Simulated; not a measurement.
# YAs (model cell, started as wurtzite): from the cell to its phonons, part 3 of 3

Task: relax YAs (model cell, started as wurtzite), then find its harmonic phonons.

DFT PBEsol, scalar-relativistic, plane waves, PAW; PAW set soft_1.

So far. Step 4 (Tight relaxation): The forces vanish by symmetry and the pressure is 0.001 GPa, within the tolerances set. The cell now holds 29.23 Å³/atom. Within 0.01 Å the structure now has space group P6_3/mmc, not the P6_3mc of the start. Step 5 (Linear response at the zone centre): Before it was imposed, the acoustic sum rule was missed by 3.7e-5 eV/Å². The relaxed cell has a = 4.873, c = 5.685 Å (conventional setting).

The structure was built from a prototype and need not be the compound's stable phase.

### Step 6. Phonons on a q mesh (continued)

Interpolated from a 2×2×2 q mesh. Phonon branches along the path, in cm⁻¹:

```
    point  branch 1  branch 2  branch 3  branch 4  branch 9  branch 10  branch 11  branch 12
        Γ         0         0         0        98       195        201        201        208
  halfway        13        47        83       101       194        196        200        208
        M        18        74       100       104       195        198        204        205
  halfway        40        78        98       114       198        203        204        206
        K        53        89        89       124       200        206        206        206
  halfway        26        53        91       106       195        198        198        208
        Γ         0         0         0        98       195        201        201        208
  halfway        35        35        87        89       196        197        200        200
        A        66        66        66        66       198        198        200        200
  halfway        70        70        98        98       197        197        208        208
        L        75        75       131       131       195        195        205        205
  halfway        86        86       128       128       198        198        203        203
        H        98        98       127       127       197        197        201        201
  halfway        76        76       102       102       198        198        207        207
        A        66        66        66        66       198        198        200        200
jump to L        75        75       131       131       195        195        205        205
  halfway        43        96       101       122       192        196        202        213
        M        18        74       100       104       195        198        204        205
jump to H        98        98       127       127       197        197        201        201
  halfway        70       109       109       118       200        204        206        206
        K        53        89        89       124       200        206        206        206
```

The phonon density of states has structure finer than the step of the table below, so its rows give means over 10 cm⁻¹, whole bins alone (the curve runs from 1 to 213 cm⁻¹). Peaks (cm⁻¹: height): 197.0: 0.519, 207.0: 0.206.

Tetrahedra on a 16×16×12 mesh, mean over bins of 2 cm-1. Interpolated from a 2×2×2 q mesh. Phonon density of states against wavenumber; means over each step:

```
wavenumber (cm⁻¹)  phonon density of states (1/cm⁻¹/cell)
               10                                 0.00242
               20                                  0.0102
               30                                  0.0161
               40                                  0.0206
               50                                  0.0251
               60                                  0.0278
               70                                  0.0333
               80                                  0.0419
               90                                  0.0466
              100                                  0.0701
              110                                  0.0582
              120                                  0.0551
              130                                  0.0476
              140                                  0.0243
              150                                  0.0497
              160                                  0.0635
              170                                  0.0481
              180                                  0.0764
              190                                   0.108
              200                                   0.275
```

The partial phonon density of states has structure finer than the step of the table below, so its rows give means over 10 cm⁻¹, whole bins alone (the curve runs from -10 to 230 cm⁻¹). Peaks (cm⁻¹: height): As 103.1: 0.0364, 196.6: 0.173; Y 103.1: 0.0446, 196.6: 0.178.

Phonopy on the run's constants, 13x13x11 mesh, Gaussian sigma 2.0 cm-1. Interpolated from a 2×2×2 q mesh. Table of partial phonon density of states by wavenumber; means over each step; values in 1/cm⁻¹/cell:

```
wavenumber (cm⁻¹)       As        Y
                0   1.6e-4   1.9e-4
               10  0.00134  0.00153
               20  0.00488  0.00530
               30  0.00763  0.00825
               40  0.00998   0.0109
               50   0.0119   0.0130
               60   0.0129   0.0146
               70   0.0158   0.0185
               80   0.0184   0.0220
               90   0.0217   0.0261
              100   0.0312   0.0378
              110   0.0253   0.0337
              120   0.0201   0.0335
              130   0.0145   0.0337
              140   0.0126   0.0123
              150   0.0334   0.0165
              160   0.0344   0.0264
              170   0.0285   0.0233
              180   0.0451   0.0292
              190   0.0729   0.0522
              200    0.128    0.130
              210   0.0488   0.0497
              220   6.3e-4   7.4e-4
```

Harmonic thermodynamic functions per atom, from the density of states. Interpolated from a 2×2×2 q mesh. Thermodynamic functions, by row:

```
T (K)  F_vib (meV/atom)  S (J/mol-atom/K)  C_V (J/mol-atom/K)
    0             27.84                 0                   0
   50             27.11             4.203               7.822
  100             22.73             12.81               16.95
  200              1.72             26.75               22.44
  300            -31.17             36.16               23.78
  400            -72.38             43.08               24.28
  500              -120             48.52               24.51
  600            -172.6                53               24.64
  700            -229.6             56.81               24.72
  800            -290.2             60.11               24.77
  900            -354.1             63.03               24.81
 1000            -420.8             65.65               24.83
```

Harmonic mean-square displacement, third of the trace. Interpolated from a 2×2×2 q mesh. Mean square displacements, by row:

```
T (K)  Y1 U_eq (Å²)  Y2 U_eq (Å²)  As3 U_eq (Å²)  As4 U_eq (Å²)
    0       0.00169       0.00169         0.0019         0.0019
  100       0.00429       0.00429        0.00464        0.00464
  300       0.01174       0.01174         0.0126         0.0126
  600       0.02326       0.02326        0.02493        0.02493
```

Symmetry leaves 4 wavevectors to solve. The lowest mode among them, the acoustic zeros apart, lies at q = (0, -0.5, 0) and is real, 18.5 cm⁻¹.

### Step 7. Outcome

| Quantity | Value |
| --- | --- |
| space group after relaxation (within 0.01 Å) | P6_3/mmc |
| volume per atom | 29.2 Å³ |
| electronic character | no gap on this mesh |
| highest optical mode at the zone centre (no LO-TO term) | 208 cm⁻¹ |
| lowest optical zone-centre mode | 97.7 cm⁻¹ |
| lowest mode on the q mesh (acoustic modes at Γ apart) | 18.5 cm⁻¹ |
| highest frequency on the path or at a solved wavevector | 214 cm⁻¹ |
| zero-point energy per atom | 27.8 meV |
| heat capacity at 300 K | 23.8 J/(mol atoms K) |
| vibrational entropy at 300 K | 36.2 J/(mol atoms K) |
| Debye temperature (second moment) | 295 K |
| imaginary modes on the 2×2×2 q mesh | none |

What this shows: The structure is a minimum as far as tested: no mode is imaginary at the 4 irreducible wavevectors of the 2×2×2 mesh, and the softest away from the acoustic zeros lies at 18 cm⁻¹. The optical modes at Γ span 98 to 208 cm⁻¹. The relaxed cell left the space group of the starting entry, even within 0.1 Å, so it may not be the phase that the entry, or a measurement on it, describes. With no gap, or one that is small against the smearing, the frequencies hang on the k mesh and the smearing, most of all near Kohn anomalies. The PAW files were made for PBE and serve the other functionals too. The starting cell was built on a prototype and not taken from a measurement, so the phase need not exist. These are harmonic frequencies at zero temperature: anharmonic shifts, linewidths and thermal expansion are left out.

Measured cost of this study's runs, whether or not they are used above (PBEsol, YAs, 4 atoms, cutoff 420 eV), all on 4 threads of Arm Neoverse V1, shared host:

| run | k-mesh | q-mesh | runs | wall time |
| --- | --- | --- | --- | --- |
| cell relaxation | 6×6×4 | – | 1 | 31 s |
| cell relaxation | 12×12×8 | – | 2 | 14 to 24 s each |
| DFPT phonons | 12×12×8 | – | 1 | 2.9 min |
| DFPT phonons | 12×12×8 | 2×2×2 | 1 | 10 min |

[Logs are printed without paths, hosts, clocks, repeated set-up lines and the standing remarks that a program may print on its own settings, such as how far it seeks lower states.]

[Hosts, paths, dates, database ids (printed as entryN), source tags and the programs' standing remarks are cut or masked in the printed files.]
